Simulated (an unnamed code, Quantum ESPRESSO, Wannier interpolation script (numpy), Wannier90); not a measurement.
# Berry curvature and Hall response of 2H MoI2 monolayer, part 2 of 2

How large a transverse current does the Berry curvature of 2H MoI2 monolayer drive, and how does it follow the filling?

unnamed code; PBE with U = 1 eV on Mo, plane waves, spinors with spin–orbit coupling; Wannier interpolation.

So far. Step 5 (Topological invariants): The lowest 28 bands and the next ones touch, or come too close for this mesh to tell, so no index of the whole zone is read. Step 6 (The Wannier set): The run wrote the overlaps, projections and energies for the next step.

## 7. Sums over the zone

Level of this step: Wannier interpolation of PBE+U plane-wave DFT on spinors with spin-orbit coupling, norm-conserving fully relativistic potentials; rigid bands, intrinsic parts; majority spin along the axis (Wannier interpolation script (numpy)).

Now the model is summed over the zone. Several meshes show the convergence; the finer ones use the symmetry of the state to skip equivalent points.

A script picks the subspace from the projections, lowers the spread by a short descent, and takes spin and orbital operators from the orthonormalised projections. Pairs of states closer than 0.02 eV are damped in the spin and orbital sums (the key broadening serves the optics alone). Meshes are rounded to multiples of the Wannier mesh, and the results are averaged over the point group, which imposes its zeros and equalities. The tops of the windows are set anew from the energies on the Wannier mesh. The cell holds 16.8 Å along the normal, vacuum included. Logs give S/cm of that cell; tables and results give the sheet's conductance, and components with a current or field along the normal have no meaning. The axis is that of the majority spin, which the programs print as a positive magnetization.

The input, berry.in:

```
seed = w
model = projections
fermi_energy = 1.53322
temperature = 300
threads = 4
electrons = 20
moments = -0.000 0.000 1.437  -0.000 -0.000 0.024  -0.000 0.000 0.024
meshes = 48 48 1  104 104 1  156 156 1
reduce_mesh = true
outer_window = -13.5 11.06
frozen_window = -13.5 3.87
subspace_iterations = 15
spread_steps = 150
start = atomic
broadening = 0.1
plane = -0.5 -0.5 -0.0  1 0 0  0 1 0
plane_points = 61
node_window = 0.2
node_mesh = 14
tight_binding_limit = true
bands_file = bands.tsv
path = 0 0 0  0.5 0 0  0.33333333 0.33333333 0  0 0 0
check_window = 1.5
```

On the command line:

```
python berry.py berry.in
```

The program printed:

```text
Wannier interpolation of Berry-phase quantities

 bands 64, functions 28, k-points 16 (4 4 1), neighbours 8
 states in the outer window: 50 to 55; frozen: 26 to 27
 subspace: Omega_I = 42.4499 A^2 after 15 iterations; least singular value of the projections 3.63e-01; spread descent 150 steps; share on the trial orbitals 0.9828
 total spread 50.7903 A^2
   n      centre (A)                     spread (A^2)
   1   -0.0002    0.0322    8.3949     4.0794
   2    0.0009    0.0904    8.3949     2.7407
   3    0.0002   -0.0022    8.3948     1.4872
   4    0.0002    0.0014    8.3942     1.8712
   5    0.0000   -0.0026    8.3950     1.5512
   6   -0.0003   -0.0078    8.3950     1.7781
[...]
sums are averaged over 12 operations of the point group (6 with time reversal)
 Fermi level of the model for 20 electrons at 300 K: 1.5342 eV (+1 meV from the typed one)

 bands on the path within 1.5 eV of the Fermi level: miss against the run's own, r.m.s. 35.4 meV, largest 126 meV (691 levels)
 model ready after 3 s

 anomalous Hall conductivity at the Fermi level (S/cm)
   mesh            T = 0: yz          zx          xy    |  T: yz          zx          xy       seconds   points summed
   48   48    1          0.0         0.0      -108.3  |         0.0         0.0      -114.8       1.0      2304
  104  104    1          0.0         0.0      -114.6  |         0.0         0.0      -135.2       0.9      2016
  156  156    1          0.0         0.0      -114.9  |         0.0         0.0      -138.4       1.8      4384
 mesh 48 48 1: spin Hall z:xy x:yz y:zx       9.2      -8.1      -2.8; orbital     121.8    -158.4     145.8; Nernst   0.000   0.000   0.458
 mesh 104 104 1: spin Hall z:xy x:yz y:zx      13.9      -8.1      -3.0; orbital     129.1    -158.4     147.5; Nernst   0.000   0.000   0.316
 mesh 156 156 1: spin Hall z:xy x:yz y:zx      13.9      -8.1      -3.0; orbital     129.1    -158.4     147.2; Nernst   0.000   0.000   0.306
 without the off-diagonal position elements, mesh 104 104 1, at T:         0.0         0.0      -133.9
 largest part removed by the averaging on the shifted mesh 48 48 1 (noise of model and mesh): ahc 0, shc 3, ohc 77

 at the Fermi level, T = 300 K: states below 20.000, density of states 1.668 /eV a cell
 anomalous Nernst conductivity yz zx xy (A/(m K)):     0.000     0.000     0.306
 plasma energies xx yy zz (eV):    1.036    1.036    0.000
 spin moment of the model (muB):    0.000    0.000    2.071
 orbital moment about the atoms (muB):   0.0000   0.0000   0.0385
 spin Hall conductivity ((hbar/e) S/cm); rows current, columns field
   x         0.0        0.0        0.0
             0.0        0.0       -8.1
             0.0        3.0        0.0
   y         0.0        0.0        8.1
             0.0        0.0        0.0
            -3.0        0.0        0.0
   z         0.0       13.9        0.0
           -13.9        0.0        0.0
             0.0        0.0        0.0
 orbital (atom-centred) Hall conductivity ((hbar/e) S/cm); rows current, columns field
   x         0.0        0.0        0.0
             0.0        0.0     -158.4
             0.0     -147.2        0.0
   y         0.0        0.0      158.4
             0.0        0.0        0.0
           147.2        0.0        0.0
   z         0.0      129.1        0.0
          -129.1        0.0        0.0
             0.0        0.0        0.0
[...]
curvature map on 61 x 61 points: largest |Omega| x y z (A^2)        1.5        0.7       51.3

 touching points of neighbouring bands within 0.2 eV: 0 found (0 s; the search isn't exhaustive)
    k (fractional)              lower band  E-EF (eV)  Chern number

 done after 9 s
```

The job ended after 9.7 s (4 threads of Arm Neoverse V1, shared host; peak memory 0.13 GiB).

The model follows the run's bands within 1.5 eV of the Fermi energy to 35 meV r.m.s. and 126 meV at worst, inside the 50 and 400 meV that were set as limits.

Wannier model against the run's bands. Electronic bands along the path, in eV, zero at the Fermi level of the self-consistent run; # counts the bands kept:

| point | #13 | #14 | #15 | #16 | #17 | #18 | #19 | #20 |
| --- | --- | --- | --- | --- | --- | --- | --- | --- |
| Γ | -1.82 | -0.51 | -0.20 | -0.07 | 0.16 | 0.35 | 0.74 | 1.03 |
| 0.53 of the way | -2.30 | -0.73 | -0.59 | -0.50 | 0.29 | 0.81 | 1.04 | 1.10 |
| M | -2.25 | -0.88 | -0.80 | -0.56 | 0.98 | 1.12 | 1.38 | 1.56 |
| 0.47 of the way | -2.06 | -0.85 | -0.52 | -0.42 | 0.85 | 1.04 | 1.20 | 1.64 |
| K | -1.65 | -1.21 | -0.10 | 0.20 | 0.46 | 0.77 | 1.25 | 1.50 |
| 0.47 of the way | -2.30 | -0.69 | -0.64 | -0.56 | 0.31 | 0.93 | 0.96 | 1.06 |
| Γ | -1.82 | -0.51 | -0.20 | -0.07 | 0.16 | 0.35 | 0.74 | 1.03 |

The same for DFT:

| point | #13 | #14 | #15 | #16 | #17 | #18 | #19 | #20 |
| --- | --- | --- | --- | --- | --- | --- | --- | --- |
| Γ | -1.82 | -0.51 | -0.20 | -0.07 | 0.16 | 0.35 | 0.74 | 1.03 |
| M | -2.25 | -0.88 | -0.80 | -0.56 | 0.98 | 1.12 | 1.38 | 1.56 |
| K | -1.73 | -1.23 | -0.01 | 0.07 | 0.41 | 0.69 | 1.31 | 1.38 |
| Γ | -1.82 | -0.51 | -0.20 | -0.07 | 0.16 | 0.35 | 0.74 | 1.03 |

On the meshes from coarse to fine the Hall conductance at 300 K reads -0.497, -0.586 and -0.600 e²/h. The last step changes it by about 2 %.

On the meshes from coarse to fine the spin Hall component z:xy at 300 K reads 0.040, 0.060 and 0.060 (hbar/e) e²/h. The value is small.

T = 300 K, mesh [156, 156, 1]. Anomalous Hall conductivity, xy against shift of the Fermi energy, zero at the neutral filling:

| shift of the Fermi energy (eV) | anomalous Hall conductivity, xy (e²/h) |
| --- | --- |
| -1.50 | 0.003 |
| -1.40 | 0.003 |
| -1.35 | 0.003 |
| -1.25 | 0.009 |
| -1.20 | 0.029 |
| -1.10 | 0.063 |
| -1.00 | 0.064 |
| -0.95 | 0.057 |
| -0.85 | 0.019 |
| -0.75 | 0.169 |
| -0.70 | 0.286 |
| -0.60 | -0.418 |
| -0.55 | -0.641 |
| -0.45 | -0.243 |
| -0.35 | -0.171 |
| -0.30 | -0.184 |
| -0.20 | -0.243 |
| -0.10 | -0.309 |
| -0.05 | -0.456 |
| 0.00 | -0.6 |
| 0.05 | -0.672 |
| 0.10 | -0.792 |
| 0.20 | -1.06 |
| 0.30 | -1.16 |
| 0.35 | -1.1 |
| 0.45 | -0.717 |
| 0.55 | -0.586 |
| 0.60 | -0.54 |
| 0.70 | -0.634 |
| 0.75 | -0.705 |
| 0.85 | -0.349 |
| 0.95 | -0.564 |
| 1.00 | -0.13 |
| 1.10 | 1.55 |
| 1.20 | 1.64 |
| 1.25 | 1.54 |
| 1.35 | 0.619 |
| 1.40 | 0.086 |
| 1.50 | 0.251 |

T = 300 K, mesh [156, 156, 1]. The spin Hall conductivity, z:xy by shift of the Fermi energy, zero at the neutral filling:

shift of the Fermi energy (eV), spin Hall conductivity, z:xy ((hbar/e) e²/h) and a bar from the least value:
```
    -1.50      0.016 ######
    -1.40      0.016 ######
    -1.35      0.016 ######
    -1.25      0.013 ######
    -1.20      0.003 ######
    -1.10     -0.015 #####
    -1.00     -0.016 #####
    -0.95     -0.015 #####
    -0.85     -0.015 #####
    -0.75     -0.113 ##
    -0.70     -0.186 
    -0.60      0.078 ########
    -0.55      0.189 ############
    -0.45      0.032 #######
    -0.35      0.000 ######
    -0.30      0.006 ######
    -0.20      0.002 ######
    -0.10     -0.014 #####
    -0.05      0.013 ######
     0.00      0.060 ########
     0.05      0.093 #########
     0.10      0.112 ##########
     0.20      0.107 #########
     0.30      0.153 ###########
     0.35      0.176 ############
     0.45      0.196 ############
     0.55      0.116 ##########
     0.60      0.055 ########
     0.70      0.045 #######
     0.75      0.083 #########
     0.85      0.322 ################
     0.95      0.658 ###########################
     1.00      0.753 ##############################
     1.10      0.206 #############
     1.20      0.282 ###############
     1.25      0.485 #####################
     1.35      0.299 ###############
     1.40      0.090 #########
     1.50      0.110 #########
```

The orbital current is built from atom-centred L of all projected shells; its size, and at times its sign, hang on that choice and on the model.

T = 300 K, mesh [156, 156, 1]. Orbital Hall conductivity, z:xy against shift of the Fermi energy, zero at the neutral filling:

shift of the Fermi energy (eV), orbital Hall conductivity, z:xy ((hbar/e) e²/h) and a bar:
```
    -1.50       0.97 #######
    -1.40       0.97 #######
    -1.35       0.97 #######
    -1.25       0.96 ######
    -1.20       0.92 ######
    -1.10       0.73 ####
    -1.00       0.58 ###
    -0.95       0.53 ##
    -0.85       0.50 ##
    -0.75       0.78 #####
    -0.70       1.38 ###########
    -0.60       3.33 ##############################
    -0.55       2.38 #####################
    -0.45       0.50 ##
    -0.35       0.39 #
    -0.30       0.36 
    -0.20       0.32 
    -0.10       0.33 
    -0.05       0.42 #
     0.00       0.56 ##
     0.05       0.73 ####
     0.10       0.93 ######
     0.20       1.34 ##########
     0.30       1.65 #############
     0.35       1.79 ###############
     0.45       2.00 #################
     0.55       1.80 ###############
     0.60       1.81 ###############
     0.70       2.00 #################
     0.75       2.03 #################
     0.85       2.20 ###################
     0.95       2.81 #########################
     1.00       3.19 #############################
     1.10       3.14 ############################
     1.20       2.96 ##########################
     1.25       2.97 ##########################
     1.35       1.85 ###############
     1.40       1.57 ############
     1.50       1.31 ##########
```

Sign(Ω) log10(1 + |Ω|/Å²), Ω along z of the filled states over k along [1.0, 0.0, 0.0] and k along [0.0, 1.0, 0.0].

Ten even steps from '0' (-0.50) to '9' (1.14), each cell a mean:
```
321110000000113445566666655544
433211000000123445566777766554
544321000000123445566797787655
554432100000113445556795458765
555544210000012445556678547866
655555431000012445555667888766
656665543210122455555556677766
555666554337665445566555556655
555555555449889645556555555555
444555554459788985555555444444
444444443349862499644444444444
222222222138884269973332222222
111111110013688889973111111111
111111000000168888873000000011
000000000000013344443110000000
000000000000012445554321000000
000110000000112455555432100000
000243100000112445565544211000
000133310001123445556554432111
100012210000123445555555443221
111000000000113445555555554332
211100000000113445556666555443
```
Columns: k along [1.0, 0.0, 0.0] from -0.5 to 0.5; rows upwards: k along [0.0, 1.0, 0.0] from -0.5 to 0.5.

## 8. A variant

One choice of the model is changed to see whether the results hang on it: no averaging over the point group.

The input, berry.in:

```
seed = w
model = projections
fermi_energy = 1.53322
temperature = 300
threads = 4
electrons = 20
moments = -0.000 0.000 1.437  -0.000 -0.000 0.024  -0.000 0.000 0.024
meshes = 48 48 1
outer_window = -13.5 11.06
frozen_window = -13.5 3.87
subspace_iterations = 15
spread_steps = 150
start = atomic
broadening = 0.1
symmetrise = false
reduce_mesh = false
bands_file = bands.tsv
path = 0 0 0  0.5 0 0  0.33333333 0.33333333 0  0 0 0
check_window = 1.5
```

On the command line:

```
python berry.py berry.in
```

The program printed:

```text
Wannier interpolation of Berry-phase quantities

 bands 64, functions 28, k-points 16 (4 4 1), neighbours 8
 states in the outer window: 50 to 55; frozen: 26 to 27
 subspace: Omega_I = 42.4499 A^2 after 15 iterations; least singular value of the projections 3.63e-01; spread descent 150 steps; share on the trial orbitals 0.9828
 total spread 50.7903 A^2
   n      centre (A)                     spread (A^2)
   1   -0.0002    0.0322    8.3949     4.0794
   2    0.0009    0.0904    8.3949     2.7407
   3    0.0002   -0.0022    8.3948     1.4872
   4    0.0002    0.0014    8.3942     1.8712
   5    0.0000   -0.0026    8.3950     1.5512
   6   -0.0003   -0.0078    8.3950     1.7781
[...]
sums are averaged over 1 operations of the point group (0 with time reversal)
 Fermi level of the model for 20 electrons at 300 K: 1.5335 eV (+0 meV from the typed one)

 bands on the path within 1.5 eV of the Fermi level: miss against the run's own, r.m.s. 35.4 meV, largest 126 meV (691 levels)
 model ready after 3 s

 anomalous Hall conductivity at the Fermi level (S/cm)
   mesh            T = 0: yz          zx          xy    |  T: yz          zx          xy       seconds   points summed
   48   48    1         -0.1         0.1      -111.0  |        -0.1         0.0      -113.9       1.0      2304
 mesh 48 48 1: spin Hall z:xy x:yz y:zx       9.1      -8.1      -2.4; orbital     121.9    -157.3     145.0; Nernst   0.000   0.001   0.470
 largest part removed by the averaging on the shifted mesh 48 48 1 (noise of model and mesh): ahc 0, shc 0, ohc 0

 at the Fermi level, T = 300 K: states below 20.000, density of states 1.651 /eV a cell
 anomalous Nernst conductivity yz zx xy (A/(m K)):     0.000     0.001     0.470
 plasma energies xx yy zz (eV):    1.030    1.028    0.000
 spin moment of the model (muB):    0.000    0.000    2.072
 orbital moment about the atoms (muB):   0.0007   0.0001   0.0375
 spin Hall conductivity ((hbar/e) S/cm); rows current, columns field
   x        -0.5        2.9        0.0
            -2.1       -1.4       -8.1
             0.0        3.1        0.0
   y         1.3        0.4        8.1
             0.6        1.5        0.0
            -2.4       -0.1        0.0
   z         0.0        9.1        0.0
            -9.0        0.0        0.1
             0.0        0.4        0.0
 orbital (atom-centred) Hall conductivity ((hbar/e) S/cm); rows current, columns field
   x         1.0       26.3        0.1
           -24.9       -1.3     -157.3
            -0.5     -145.4        0.0
   y       -12.4        2.8      159.9
             2.2       81.6       -0.1
           145.0       -0.4       -0.1
   z        -0.9      121.9        0.0
          -120.4        0.0        0.8
            -4.8      -72.8        0.1
 Berry curvature dipole D_ab:  -0.0003   0.0001  -0.0112   0.0001   0.0003  -0.0049   0.0000   0.0000   0.0000

[...]
done after 4 s
```

Run time: 4.5 s. Hardware: 4 threads; peak memory 0.1 GiB.

Read from the output:

| Item | Value |
| --- | --- |
| gauge-invariant spread | 42.45 Å² |
| miss along the path near the Fermi energy, r.m.s. | 0.03537 eV |
| miss along the path near the Fermi energy, largest | 0.1258 eV |
| total spread | 50.79 Å² |

On the same mesh the Hall value goes from -0.497 to -0.494 e²/h, a change of 0.78 %, so on this mesh it hardly hangs on this choice. The Nernst value goes from 0.77 to 0.79 nA/K.

## 9. Another try

One choice of the model is changed to see whether the results hang on it: neither subspace iterations nor spread descent (projections alone).

The input, berry.in:

```
seed = w
model = projections
fermi_energy = 1.53322
temperature = 300
threads = 4
electrons = 20
moments = -0.000 0.000 1.437  -0.000 -0.000 0.024  -0.000 0.000 0.024
meshes = 48 48 1  104 104 1
reduce_mesh = true
outer_window = -13.5 11.06
frozen_window = -13.5 3.87
start = atomic
broadening = 0.1
spread_steps = 0
subspace_iterations = 0
bands_file = bands.tsv
path = 0 0 0  0.5 0 0  0.33333333 0.33333333 0  0 0 0
check_window = 1.5
```

On the command line:

```
python berry.py berry.in
```

The program printed:

```text
Wannier interpolation of Berry-phase quantities

 bands 64, functions 28, k-points 16 (4 4 1), neighbours 8
 states in the outer window: 50 to 55; frozen: 26 to 27
 subspace: Omega_I = 43.2067 A^2 [...]; least singular value of the projections 3.94e-01; [...]; share on the trial orbitals 0.9883
 total spread 57.7497 A^2
   n      centre (A)                     spread (A^2)
   1    0.0000    0.0000    8.3950     4.3950
   2    0.0000    0.0000    8.3950     4.3947
   3    0.0000    0.0000    8.3950     1.4489
   4    0.0000    0.0000    8.3950     1.7265
   5    0.0000   -0.0037    8.3950     1.5292
   6    0.0000   -0.0092    8.3950     1.7633
[...]
sums are averaged over 12 operations of the point group (6 with time reversal)
 Fermi level of the model for 20 electrons at 300 K: 1.5353 eV (+2 meV from the typed one)

 bands on the path within 1.5 eV of the Fermi level: miss against the run's own, r.m.s. 35.7 meV, largest 142 meV (687 levels)
 model ready after 0 s

 anomalous Hall conductivity at the Fermi level (S/cm)
   mesh            T = 0: yz          zx          xy    |  T: yz          zx          xy       seconds   points summed
   48   48    1          0.0         0.0      -130.3  |         0.0         0.0      -119.1       1.0      2304
  104  104    1          0.0         0.0      -126.8  |         0.0         0.0      -119.0       0.9      2016
 mesh 48 48 1: spin Hall z:xy x:yz y:zx      15.5     -10.3      -5.1; orbital     120.8    -187.1     148.2; Nernst   0.000   0.000   0.543
 mesh 104 104 1: spin Hall z:xy x:yz y:zx      15.4     -10.3      -5.1; orbital     120.8    -187.2     148.1; Nernst   0.000   0.000   0.546
 largest part removed by the averaging on the shifted mesh 48 48 1 (noise of model and mesh): ahc 0, shc 0, ohc 0

 at the Fermi level, T = 300 K: states below 20.000, density of states 1.712 /eV a cell
 anomalous Nernst conductivity yz zx xy (A/(m K)):     0.000     0.000     0.546
 plasma energies xx yy zz (eV):    1.151    1.151    0.000
 spin moment of the model (muB):    0.000    0.000    2.072
 orbital moment about the atoms (muB):   0.0000   0.0000   0.0176
 spin Hall conductivity ((hbar/e) S/cm); rows current, columns field
   x         0.0        0.0        0.0
             0.0        0.0      -10.3
             0.0        5.1        0.0
   y         0.0        0.0       10.3
             0.0        0.0        0.0
            -5.1        0.0        0.0
   z         0.0       15.4        0.0
           -15.4        0.0        0.0
             0.0        0.0        0.0
 orbital (atom-centred) Hall conductivity ((hbar/e) S/cm); rows current, columns field
   x         0.0        0.0        0.0
             0.0        0.0     -187.2
             0.0     -148.1        0.0
   y         0.0        0.0      187.2
             0.0        0.0        0.0
           148.1        0.0        0.0
   z         0.0      120.8        0.0
          -120.8        0.0        0.0
             0.0        0.0        0.0
[...]
done after 2 s
```

Run time: 2.8 s. Hardware: 4 threads; peak memory 0.1 GiB.

Numbers from this step:

| Property | Result |
| --- | --- |
| gauge-invariant spread | 43.21 Å² |
| miss along the path near the Fermi energy, r.m.s. | 0.03573 eV |
| miss along the path near the Fermi energy, largest | 0.1416 eV |
| total spread | 57.75 Å² |

On the same mesh the Hall value goes from -0.586 to -0.516 e²/h, a change of 12 %. The Nernst value goes from 0.53 to 0.92 nA/K.

## 10. By hand

The log gives -138.4 S/cm for a cell 16.79 Å high. A sheet's conductance is that value times the height: -138.4 S/cm × 16.79×10⁻⁸ cm = -2.323×10⁻⁵ S. One quantum is e²/h = 3.874×10⁻⁵ S, so the sheet carries -0.600 e²/h, whatever the vacuum.

## 11. Summary of results

- state: ferromagnetic
- anomalous Hall conductivity at 300 K, σ_xy: -0.6 e²/h
- anomalous Nernst conductivity at 300 K: 0.51 nA/K, in doubt
- spin Hall conductivity z:xy (spin:current,field) at 300 K: 0.06 (hbar/e) e²/h
- Wannier functions: 28, miss along the path 35 meV r.m.s. near the Fermi energy

At 300 K the intrinsic Hall conductivity of the sheet is -0.6 e²/h. The spin Hall conductivity z:xy is 0.06 (hbar/e) e²/h. In doubt: the Nernst value (on a common mesh the model from a second program gives 1.01 against 0.514 for one component). A shift of the Fermi energy by ±0.1 eV moves the largest component between -0.792 and -0.309 e²/h, so doping, disorder or another functional can change it much. Leaving out the off-diagonal position elements (the tight-binding limit) moves the Hall vector by 0.97 %. The curvature on the map reaches about 51 Å². In the results only the spin Hall component with the spin along the moments is given; where spin–orbit splittings are small, it also hangs on the damping of close pairs (0.02 eV here). Only the intrinsic part is computed; wherever there are carriers, scattering adds side-jump and skew parts of either sign. The typed magnetic state was kept; it was not shown to be the lowest, and a real sample may order otherwise.

[Logs and program files are shortened in this print: banners, set-up blocks, solver, clock and traceback lines can be left out without a mark of their own.]

[Logs are printed without paths, hosts, clocks, repeated set-up lines and the standing remarks that a program may print on its own settings, such as how far it seeks lower states.]

[Hosts, paths, dates, database ids (printed as entryN), source tags and the programs' standing remarks are cut or masked in the printed files.]

[Where a cell is said to come from a database of computed structures, the database is the Materials Project.]

[Lattice constants of own cells that a recipe calls measured were typed without a cited source.]

[This study's Quantum ESPRESSO runs used version 7.5.]
